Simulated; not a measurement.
## Pulling apart: CO along the axis, between Pt atomic chains

When does the contact break, and what does it conduct before?

Calculated with an electronic-structure code; DFT PBE, plane waves, PAW; relaxation of a junction, electrodes held but for their tips, in the first sound run; inputs show where later runs differ.

### 1. The starting structure

The cell holds 14 atoms: 12 Pt, 1 C and 1 O. Its edges and angles: a = 7.000 Å, b = 7.000 Å, c = 31.366 Å, α = 90.0°, β = 90.0°, γ = 90.0°. Electrodes: Pt atomic chain; the apex atoms were set 5.186 Å apart. Regions: lower lead, 6 atoms (6 Pt); bridge, 2 atoms (1 C and 1 O); upper lead, 6 atoms (6 Pt). Vacuum lies along a and b. The structure is stacked along c, and the current runs across the ab planes.

### 2. Relaxation of the scattering region, displacement 0 Å

The bridge and the electrodes' tips relax, while 8 atoms stay at the lead's spacing, so that the ends still repeat as a lead. The cutoff is set under the files' recommended one to save time.

The input, input.yaml:

```yaml
crystal:
  lattice:
    - [7.0, 0.0, 0.0]
    - [0.0, 7.0, 0.0]
    - [0.0, 0.0, 31.3658]
  atoms:
    - { symbol: Pt, position: [0.5, 0.5, 0.0], spin: 0.6 }
    - { symbol: Pt, position: [0.5, 0.5, 0.075878823], spin: 0.6 }
    - { symbol: Pt, position: [0.5, 0.5, 0.151757647], spin: 0.6 }
    - { symbol: Pt, position: [0.5, 0.5, 0.22763647], spin: 0.6 }
    - { symbol: Pt, position: [0.5, 0.5, 0.303515294], spin: 0.6 }
    - { symbol: Pt, position: [0.5, 0.5, 0.379394117], spin: 0.6 }
    - { symbol: C, position: [0.5, 0.5, 0.444955971], spin: 0.4 }
    - { symbol: O, position: [0.5, 0.5, 0.482257746], spin: 0.4 }
    - { symbol: Pt, position: [0.5, 0.5, 0.544727059], spin: 0.6 }
    - { symbol: Pt, position: [0.5, 0.5, 0.620605883], spin: 0.6 }
    - { symbol: Pt, position: [0.5, 0.5, 0.696484706], spin: 0.6 }
    - { symbol: Pt, position: [0.5, 0.5, 0.77236353], spin: 0.6 }
    - { symbol: Pt, position: [0.5, 0.5, 0.848242353], spin: 0.6 }
    - { symbol: Pt, position: [0.5, 0.5, 0.924121177], spin: 0.6 }
magnetization:
  spin_polarized: true
kpoints:
  mp_grid: { grid: [1, 1, 1] }
scf:
  occupations: { method: fermi_dirac, width: 0.1 }
hamiltonian:
  xc: pbe
relax:
  constraints: [{ sites: [0, 1, 2, 3, 10, 11, 12, 13] }]
  f_tol: 0.07
  max_steps: 30
basis:
  ecutwfc: "340 eV"
```

Launch:

```sh
dft run input.yaml --threads 8 --pin off --max-ram 16384MiB --backend cpu --events-out ev --progress --plain --runs-dir out
```

Numbers of over 12 decimals in the logs are rounded to 6 here.

The program printed:

```text
Warning: basis.ecutwfc = 340 eV is below the records' recommended 420 eV, and the density's cutoff is lower with it unless basis.ecutrho_ratio is high enough to keep the records' density cutoff: compare with a run at a higher cutoff
Engine: dft, aarch64-unknown-linux-gnu
Pseudopotentials: kind: paw
Pseudopotential: Pt, paw, valence charge 18, recommended cutoff 420 eV (normal), Pt.paw
Pseudopotential: C, paw, valence charge 4, recommended cutoff 420 eV (normal), C.paw
Pseudopotential: O, paw, valence charge 6, recommended cutoff 420 eV (normal), O.paw
Functional definition: PBE
  parameter kappa = 0.804
  parameter beta = 0.066725
  exchange = pbe_x(kappa = kappa, mu = beta*pi^2/3)
  correlation = pbe_c(beta = beta)
Crystal: 14 atoms, lattice volume = 1536.924 Å³
Basis set: ecut = 340 eV, 21931 PW (Γ), exchange–correlation on 90×90×384 points (8 copies of the dense FFT grid, shifted against one another)
Bands: 141, of which v1, the nominal top of the filled ones, is band 113 counted from 1 (112 counted from 0)
Symmetry: 8 space group operations
Space group: P4mm (ITA 99), of the structure as read, at distance tolerance 1.2e-4 Å
Magnetic group: BNS 99.163 (UNI 823), of the structure as read, at distance tolerance 1.2e-4 Å
k-points: 1
Non-local potential: Pt, projectors of the file, l = 0: 3, l = 1: 2, l = 2: 2, l = 3: 1
Non-local potential: C, projectors of the file, l = 0: 2, l = 1: 2, l = 2: 1
Non-local potential: O, projectors of the file, l = 0: 2, l = 1: 2, l = 2: 1
PAW form: soft (Blöchl's): semilocal exchange-correlation on the pseudo side does not see the compensation charge
PAW one-centre angular grid: Pt, 590 points (default); XC on 64 Gauss nodes
PAW one-centre angular grid: C, 110 points (default); XC on 64 Gauss nodes
PAW one-centre angular grid: O, 110 points (default); XC on 64 Gauss nodes
Initial density: superposition of atomic densities (neutral atoms: chi_scale 0, normalization atom)
Starting moments: Σ|m| = 8 μB on 14 of 14 sites
Initial wavefunctions: pseudopotential atomic-orbital guess
Functional: x = pbe(κ = 0.804, μ = 0.219515), c = pbe(β = 0.066725)
SCF iter   1: F=—  HF=-151051.475820 eV  |F-HF|=—  |Δ(HF+E_count)|=         —  Δρ=1.52e-2 (↑1.52e-2 ↓1.41e-2)  dr2=9.32e0  dr2_m=3.11e-1  M=5.556 μB ∫|m|=5.599 μB  β_m=0.30  ethr=3.10e-3  ⟨swp⟩=6.0  Hψ=1100  notcnv=0
Mixer restart at iter 1: flushing history
preconditioner: auto → LDOS  [metal: Δε(μ)=0.081 eV  Ē_g=5.452 eV  σ=0.100 eV  W_gap=0.20  n_scr=182 (ndim 8)  ℏωp=10.7 eV  f_vac=0.683  D(μ)=29.92/eV (n_scr^D=158)]
spin=Collinear: LDOS preconditioning applied to the charge; magnetization (m = ρ↑ − ρ↓) channel mixes plain (no charge-response kernel on spin).
SCF iter   2: F=—  HF=-151056.233624 eV  |F-HF|=—  |Δ(HF+E_count)|=    4.76e0  Δρ=9.97e-3 (↑9.97e-3 ↓8.74e-3)  dr2=3.83e0  dr2_m=2.09e-1  M=5.065 μB ∫|m|=5.103 μB  β_m=0.46  ethr=3.10e-3  ⟨swp⟩=2.0  Hψ=479  notcnv=0  defer=28
SCF iter   3: F=—  HF=-151060.797975 eV  |F-HF|=—  |Δ(HF+E_count)|=    4.56e0  Δρ=4.34e-3 (↑4.34e-3 ↓3.67e-3)  dr2=1.10e0  dr2_m=8.53e-2  M=3.932 μB ∫|m|=3.965 μB  β_m=0.73  ethr=1.70e-3  ⟨swp⟩=2.0  Hψ=462  notcnv=0  defer=28
SCF iter   4: F=—  HF=-151061.284336 eV  |F-HF|=—  |Δ(HF+E_count)|=   4.86e-1  Δρ=2.01e-3 (↑1.75e-3 ↓2.01e-3)  dr2=1.28e-1  dr2_m=3.03e-2  M=2.323 μB ∫|m|=2.370 μB  β_m=0.67  ethr=4.85e-4  ⟨swp⟩=2.0  Hψ=482  notcnv=0  defer=28
SCF iter   5: F=—  HF=-151061.370286 eV  |F-HF|=—  |Δ(HF+E_count)|=         —  Δρ=2.56e-3 (↑2.56e-3 ↓2.41e-3)  dr2=2.69e-2  dr2_m=8.18e-2  M=1.136 μB ∫|m|=1.244 μB  β_m=0.67  ethr=5.66e-5  ⟨swp⟩=3.0  Hψ=557  notcnv=0  defer=18
SCF iter   6: F=—  HF=-151061.375411 eV  |F-HF|=—  |Δ(HF+E_count)|=   5.13e-3  Δρ=1.46e-3 (↑1.46e-3 ↓1.26e-3)  dr2=2.66e-3  dr2_m=2.57e-2  M=0.769 μB ∫|m|=0.872 μB  β_m=0.84  ethr=1.19e-5  ⟨swp⟩=2.5  Hψ=413  notcnv=0  defer=18
SCF iter   7: F=—  HF=-151061.385751 eV  |F-HF|=—  |Δ(HF+E_count)|=   1.03e-2  Δρ=5.06e-4 (↑5.06e-4 ↓4.99e-4)  dr2=1.57e-2  dr2_m=1.62e-3  M=0.277 μB ∫|m|=0.377 μB  β_m=0.70  ethr=1.18e-6  ⟨swp⟩=3.0  Hψ=581  notcnv=0  defer=18
SCF iter   8: F=—  HF=-151061.382237 eV  |F-HF|=—  |Δ(HF+E_count)|=   3.51e-3  Δρ=2.57e-4 (↑2.51e-4 ↓2.57e-4)  dr2=2.94e-4  dr2_m=8.50e-4  M=0.187 μB ∫|m|=0.275 μB  β_m=0.85  ethr=1.18e-6  ⟨swp⟩=3.0  Hψ=519  notcnv=0  defer=18
SCF iter   9: F=—  HF=-151061.383110 eV  |F-HF|=—  |Δ(HF+E_count)|=   8.73e-4  Δρ=1.38e-4 (↑1.33e-4 ↓1.38e-4)  dr2=6.59e-4  dr2_m=1.79e-4  M=0.074 μB ∫|m|=0.118 μB  β_m=0.76  ethr=1.30e-7  ⟨swp⟩=3.0  Hψ=533  notcnv=0  defer=18
SCF iter  10: F=—  HF=-151061.383046 eV  |F-HF|=—  |Δ(HF+E_count)|=   6.45e-5  Δρ=6.29e-5 (↑5.04e-5 ↓6.29e-5)  dr2=6.30e-5  dr2_m=3.72e-5  M=0.017 μB ∫|m|=0.050 μB  β_m=0.83  ethr=1.30e-7  ⟨swp⟩=2.5  Hψ=490  notcnv=0  defer=18
SCF iter  11: F=—  HF=-151061.383063 eV  |F-HF|=—  |Δ(HF+E_count)|=   1.70e-5  Δρ=2.67e-5 (↑2.67e-5 ↓2.63e-5)  dr2=1.45e-5  dr2_m=8.00e-6  M=-0.003 μB ∫|m|=0.021 μB  β_m=0.84  ethr=2.79e-8  ⟨swp⟩=2.0  Hψ=475  notcnv=0  defer=18
SCF iter  12: F=—  HF=-151061.383065 eV  |F-HF|=—  |Δ(HF+E_count)|=   2.04e-6  Δρ=1.51e-5 (↑1.48e-5 ↓1.51e-5)  dr2=6.95e-6  dr2_m=2.29e-6  M=-0.005 μB ∫|m|=0.011 μB  β_m=0.80  ethr=6.43e-9  ⟨swp⟩=2.0  Hψ=484  notcnv=0  defer=18
SCF iter  13: F=—  HF=-151061.383065 eV  |F-HF|=—  |Δ(HF+E_count)|=   8.59e-9  Δρ=6.84e-6 (↑6.58e-6 ↓6.84e-6)  dr2=5.91e-7  dr2_m=5.63e-7  M=-0.003 μB ∫|m|=0.007 μB  β_m=0.90  ethr=3.08e-9  ⟨swp⟩=2.0  Hψ=468  notcnv=0  defer=18
SCF iter  14: F=-151061.383064 eV  HF=-151061.383065 eV  |F-HF|=8.98e-7  |Δ(HF+E_count)|=   6.08e-7  Δρ=3.59e-6 (↑3.59e-6 ↓3.16e-6)  dr2=1.08e-6  dr2_m=6.86e-8  M=-0.001 μB ∫|m|=0.004 μB  ethr=2.61e-10  ⟨swp⟩=1.0  Hψ=791  notcnv=0
WARN: the starting moments were not kept: the SCF closed with an absolute magnetisation of 3.8e-3 μB, where they sum to 8 μB in size (14 sites). That is at most 0.1 of that sum. Measured as dr2_m measures the in/out step, that magnetisation stands 4.7e-7 eV from none, at or under the dr2_threshold of 1.0e-4 eV: it is no larger than a step whose dr2_m would equal this threshold. The system may hold no moment; this SCF [...]
SCF 1 converged in 14 iterations: F = -151061.383064 eV  dr2 = 1.08e-6
  greatest PAW one-centre occupation: 1.000 electrons in one spin orbital (limit 2), on the Pt atom at site 9 (counted from 0), in its partial waves of l = 0
relax step   1: F+E_penalty+E_count = -151061.38306435 eV  Δ(F+E_penalty+E_count) = +0.000e0 eV  max|allowed force component| = 3.158e0 eV/Å  Δτ_max = 0.0000 Å  (14 SCF iters, dr2 threshold 1.00e-4 eV, accepted)
Initial density: handed on by an earlier stage of this run
[...]
iter 7 did not close the SCF: its close was put off for a magnetic moment that had not settled (scf_convergence_deferred on its scf_iter line)
SCF iter   7: F=-151061.831760 eV  HF=-151061.831769 eV  |F-HF|=9.23e-6  |Δ(HF+E_count)|=   7.52e-6  Δρ=1.02e-5 (↑1.02e-5 ↓8.66e-6)  dr2=1.15e-5  dr2_m=4.62e-7  M=-0.003 μB ∫|m|=0.018 μB  β_m=0.67  ethr=9.92e-9  ⟨swp⟩=2.0  Hψ=783  notcnv=0
SCF iter   8: F=-151061.831768 eV  HF=-151061.831770 eV  |F-HF|=2.15e-6  |Δ(HF+E_count)|=   1.06e-6  Δρ=5.90e-6 (↑5.90e-6 ↓3.40e-6)  dr2=2.46e-6  dr2_m=2.00e-7  M=-0.002 μB ∫|m|=0.014 μB  ethr=5.09e-9  ⟨swp⟩=1.5  Hψ=700  notcnv=0
the starting moments were not kept: the SCF closed with an absolute magnetisation of 1.3e-2 μB, where they sum to 8 μB in size (14 sites). That is at most 0.1 of that sum. Measured as dr2_m measures the in/out step, that magnetisation stands 9.4e-6 eV from none, at or under the dr2_threshold of 1.0e-4 eV: it is no larger than a step whose dr2_m would equal this threshold.
SCF 3 converged in 8 iterations: F = -151061.831768 eV  dr2 = 2.46e-6
relax step   3: F+E_penalty+E_count = -151061.83176797 eV  Δ(F+E_penalty+E_count) = +6.934e-3 eV  max|allowed force component| = 3.681e0 eV/Å  Δτ_max = 0.1152 Å  (8 SCF iters, dr2 threshold 1.00e-4 eV, rejected (line search))
[...]
relax step   4: F+E_penalty+E_count = -151062.00657911 eV  Δ(F+E_penalty+E_count) = -1.679e-1 eV  max|allowed force component| = 5.143e-1 eV/Å  Δτ_max = 0.0561 Å  (12 SCF iters, accepted)
[...]
relax step   5: F+E_penalty+E_count = -151062.01589551 eV  Δ(F+E_penalty+E_count) = -9.316e-3 eV  max|allowed force component| = 4.877e-1 eV/Å  Δτ_max = 0.0508 Å  (6 SCF iters, dr2 threshold 1.65e-5 eV, accepted)
[...]
relax step   6: F+E_penalty+E_count = -151062.01813073 eV  Δ(F+E_penalty+E_count) = -2.235e-3 eV  max|allowed force component| = 9.108e-2 eV/Å  Δτ_max = 0.0207 Å  (7 SCF iters, dr2 threshold 1.49e-5 eV, accepted)
SCF iter   1: F=—  HF=-151062.018038 eV  |F-HF|=—  |Δ(HF+E_count)|=         —  Δρ=2.01e-4 (↑1.72e-4 ↓2.01e-4)  dr2=1.12e-3  dr2_m=4.54e-5  M=-0.000 μB ∫|m|=0.003 μB  β_m=0.65  ethr=4.38e-6  ⟨swp⟩=2.0  Hψ=490  notcnv=0  defer=28
preconditioner: auto → LDOS  [metal: Δε(μ)=0.100 eV  Ē_g=5.588 eV  σ=0.100 eV  W_gap=0.24  n_scr=76 (ndim 8)  ℏωp=10.7 eV  f_vac=0.688  D(μ)=19.96/eV (n_scr^D=102)]
spin=Collinear: LDOS preconditioning applied to the charge; magnetization (m = ρ↑ − ρ↓) channel mixes plain (no charge-response kernel on spin).
SCF iter   2: F=—  HF=-151062.018468 eV  |F-HF|=—  |Δ(HF+E_count)|=   4.30e-4  Δρ=5.52e-5 (↑5.52e-5 ↓4.64e-5)  dr2=8.15e-5  dr2_m=7.47e-6  M=-0.000 μB ∫|m|=0.002 μB  β_m=0.54  ethr=4.96e-7  ⟨swp⟩=2.0  Hψ=532  notcnv=0  defer=28
SCF iter   3: F=—  HF=-151062.018466 eV  |F-HF|=—  |Δ(HF+E_count)|=   2.40e-6  Δρ=1.71e-5 (↑1.71e-5 ↓1.52e-5)  dr2=8.11e-6  dr2_m=1.09e-6  M=-0.000 μB ∫|m|=0.001 μB  β_m=0.57  ethr=3.61e-8  ⟨swp⟩=2.0  Hψ=430  notcnv=0  defer=28
SCF iter   4: F=—  HF=-151062.018468 eV  |F-HF|=—  |Δ(HF+E_count)|=   2.30e-6  Δρ=6.13e-6 (↑6.13e-6 ↓5.21e-6)  dr2=1.51e-6  dr2_m=1.34e-7  M=-0.000 μB ∫|m|=0.000 μB  β_m=0.61  ethr=3.59e-9  ⟨swp⟩=2.0  Hψ=442  notcnv=0  defer=28
SCF iter   5: F=—  HF=-151062.018468 eV  |F-HF|=—  |Δ(HF+E_count)|=   2.76e-7  Δρ=2.09e-6 (↑2.09e-6 ↓2.03e-6)  dr2=2.48e-7  dr2_m=1.32e-8  M=-0.000 μB ∫|m|=0.000 μB  β_m=0.58  ethr=6.66e-10  ⟨swp⟩=2.0  Hψ=466  notcnv=0  defer=28
SCF iter   6: F=—  HF=-151062.018468 eV  |F-HF|=—  |Δ(HF+E_count)|=   3.56e-8  Δρ=8.64e-7 (↑7.35e-7 ↓8.64e-7)  dr2=3.91e-8  dr2_m=1.42e-9  M=-0.000 μB ∫|m|=0.000 μB  β_m=0.66  ethr=1.10e-10  ⟨swp⟩=2.0  Hψ=464  notcnv=0  defer=28
SCF iter   7: F=-151062.018468 eV  HF=-151062.018468 eV  |F-HF|=2.42e-8  |Δ(HF+E_count)|=   1.33e-8  Δρ=4.31e-7 (↑4.02e-7 ↓4.31e-7)  dr2=2.79e-8  dr2_m=1.67e-10  M=-0.000 μB ∫|m|=0.000 μB  ethr=1.73e-11  ⟨swp⟩=2.0  Hψ=728  notcnv=0
the starting moments were not kept: the SCF closed with an absolute magnetisation of 1.2e-4 μB, where they sum to 8 μB in size (14 sites). That is at most 0.1 of that sum. Measured as dr2_m measures the in/out step, that magnetisation stands 8.1e-10 eV from none, at or under the dr2_threshold of 1.0e-7 eV: it is no larger than a step whose dr2_m would equal this threshold.
SCF 7 converged in 7 iterations: F = -151062.018468 eV  dr2 = 2.79e-8
relax step   7: F+E_penalty+E_count = -151062.01846814 eV  Δ(F+E_penalty+E_count) = -3.374e-4 eV  max|allowed force component| = 2.053e-3 eV/Å  Δτ_max = 0.0071 Å  (7 SCF iters, accepted)
SCF converged after 7 iterations
Magnetization: -0.0001 μB (113.0000 up, 113.0000 down)
Absolute magnetization: 0.0001 μB (∫|ρ↑−ρ↓|, with the PAW one-centre terms)
Spin contamination: 0.0000 ħ² per cell (⟨S²⟩ above its minimum at these occupations)
Per-site moments (μB) at R_I (Å): [(-4.835766262304729e-6, 0.981750), (-2.6194162146144763e-6, 0.981750), (1.4823171792931873e-6, 0.981750), (1.1707172329195384e-6, 0.981750), (2.79453100773065e-6, 0.982102), (1.0788462978569723e-6, 0.743585), (2.0233072623445636e-7, 0.486667), (-7.064344360498778e-7, 0.486667), (-1.6964991244416913e-5, 0.900385), (-1.832578400303449e-5, 0.962588), (-6.458434281319149e-6, 0.963253), (7.193665224728926e-6, 0.981750), (6.5583034069376776e-6, 0.981750), (-9.875504655398707e-7, 0.981750)]
Free energy (F): -151062.018468 eV
Harris-Foulkes:  -151062.018468 eV  (|F-HF|=2.42e-8)
Internal energy: -151061.323640 eV  (E = F + TS)
E sigma→0 (E₀):  -151061.671054 eV
Entropy (-TS):   -0.694828 eV (-49.631 meV/atom)
Fermi energy:    -2.557317 eV
--- Per-component energies (eV) ---
  E_band       = -6946.185504
  E_kinetic    = 7899.324167
  E_local      = -63662.454225  (includes V_loc(G=0)·N_el)
  E_nonlocal   = 2493.952798
  E_hartree    = 26793.831936
  E_xc         = -3224.955860
  E_vxc        = -3731.980509  (∫ρ·V_xc dr)
  E_paw        = -113718.027546  (= ΣΔE_a)
  E_vpaw       = -3532.708778  (= ΣTr[D̂ρ^β])
  E_aug_tail   = 0.010855  (compensation charges beyond the density's cutoff)
  E_ewald      = -7643.005765
  E_smearing   = -0.694828  (= −TS)
  E_closure    = 0.000000  (closes the sum)
  Σ components = -151062.018468   (vs F -151062.018468, Δ=0.00e0)
--- Forces (eV/Å), atoms counted from 1 ---
  atom   1  Pt    -0.00000000     0.00000000     0.11937535
  atom   2  Pt    -0.00000000     0.00000000     0.21151261
  atom   3  Pt    -0.00000000     0.00000000     0.09273668
  atom   4  Pt    -0.00000000     0.00000000    -0.62403609
  atom   5  Pt    -0.00000000     0.00000000     0.00143908
  atom   6  Pt     0.00000000     0.00000000     0.00046106
  atom   7  C     -0.00000000     0.00000000     0.00152464
  atom   8  O      0.00000000     0.00000000    -0.00205275
  atom   9  Pt     0.00000000     0.00000000    -0.00180309
  atom  10  Pt    -0.00000000     0.00000000    -0.00195511
  atom  11  Pt     0.00000000     0.00000000     0.51253192
  atom  12  Pt    -0.00000000     0.00000000    -0.25944139
  atom  13  Pt    -0.00000000     0.00000000    -0.04059255
  atom  14  Pt     0.00000000     0.00000000    -0.00969597
  max |Σ_I F_I| component: 4.41e-6 eV/Å
--- Relaxed structure (7 steps of the walk, 6 accepted, 0 SCFs on fresh bases) ---
  F+E_penalty+E_count = -151062.01846814 eV   max|allowed force component| = 2.053e-3 eV/Å
  atoms:
    - { symbol: Pt, position: [0.5, 0.5, 0.0] }
    - { symbol: Pt, position: [0.5, 0.5, 0.075878823] }
    - { symbol: Pt, position: [0.5, 0.5, 0.151757647] }
    - { symbol: Pt, position: [0.5, 0.5, 0.22763647] }
    - { symbol: Pt, position: [0.5, 0.5, 0.303542] }
    - { symbol: Pt, position: [0.5, 0.5, 0.382962] }
    - { symbol: C, position: [0.5, 0.5, 0.440433] }
    - { symbol: O, position: [0.5, 0.5, 0.478047] }
    - { symbol: Pt, position: [0.5, 0.5, 0.547638] }
    - { symbol: Pt, position: [0.5, 0.5, 0.622035] }
    - { symbol: Pt, position: [0.5, 0.5, 0.696484706] }
    - { symbol: Pt, position: [0.5, 0.5, 0.77236353] }
    - { symbol: Pt, position: [0.5, 0.5, 0.848242353] }
    - { symbol: Pt, position: [0.5, 0.5, 0.924121] }
```

Elapsed: 21 s, on 8 threads of Arm Neoverse V2, shared host; peak memory 1.4 GiB.

The steps of the relaxation:

```csv
step,energy less that of the first step (eV),largest force component (eV/Å)
1,0.0000,3.1583
2,-0.4556,2.1125
3,-0.4487,3.6806
4,-0.6235,0.5143
5,-0.6328,0.4877
6,-0.6351,0.0911
7,-0.6354,0.0021
```

Relaxation step 3 was tried and not accepted.

Forces are held to the 8 operations that the run works with; a distortion that breaks them can't arise in this run.

The atoms that moved most (Å):

```csv
atom,dx,dy,dz,length
C7,0.000,0.000,-0.142,0.142
O8,0.000,0.000,-0.132,0.132
Pt6,0.000,0.000,0.112,0.112
Pt9,0.000,0.000,0.091,0.091
Pt10,0.000,0.000,0.045,0.045
```

Numbers from this step:

```yaml
energy_at_zero_smearing: -151061.6711 eV
```

The largest force component on a free atom ends at 0.002 eV/Å, under the limit of 0.07. The apex atoms end 5.17 Å apart, and their nearest bridge atoms lie at 1.80 Å (Pt–C) and 2.18 Å (Pt–O).

(Continued in part 2 of 4.)

[Logs are printed without paths, hosts, clocks, repeated set-up lines and the standing remarks that a program may print on its own settings, such as how far it seeks lower states.]

[Hosts, paths, dates, database ids (printed as entryN), source tags and the programs' standing remarks are cut or masked in the printed files.]
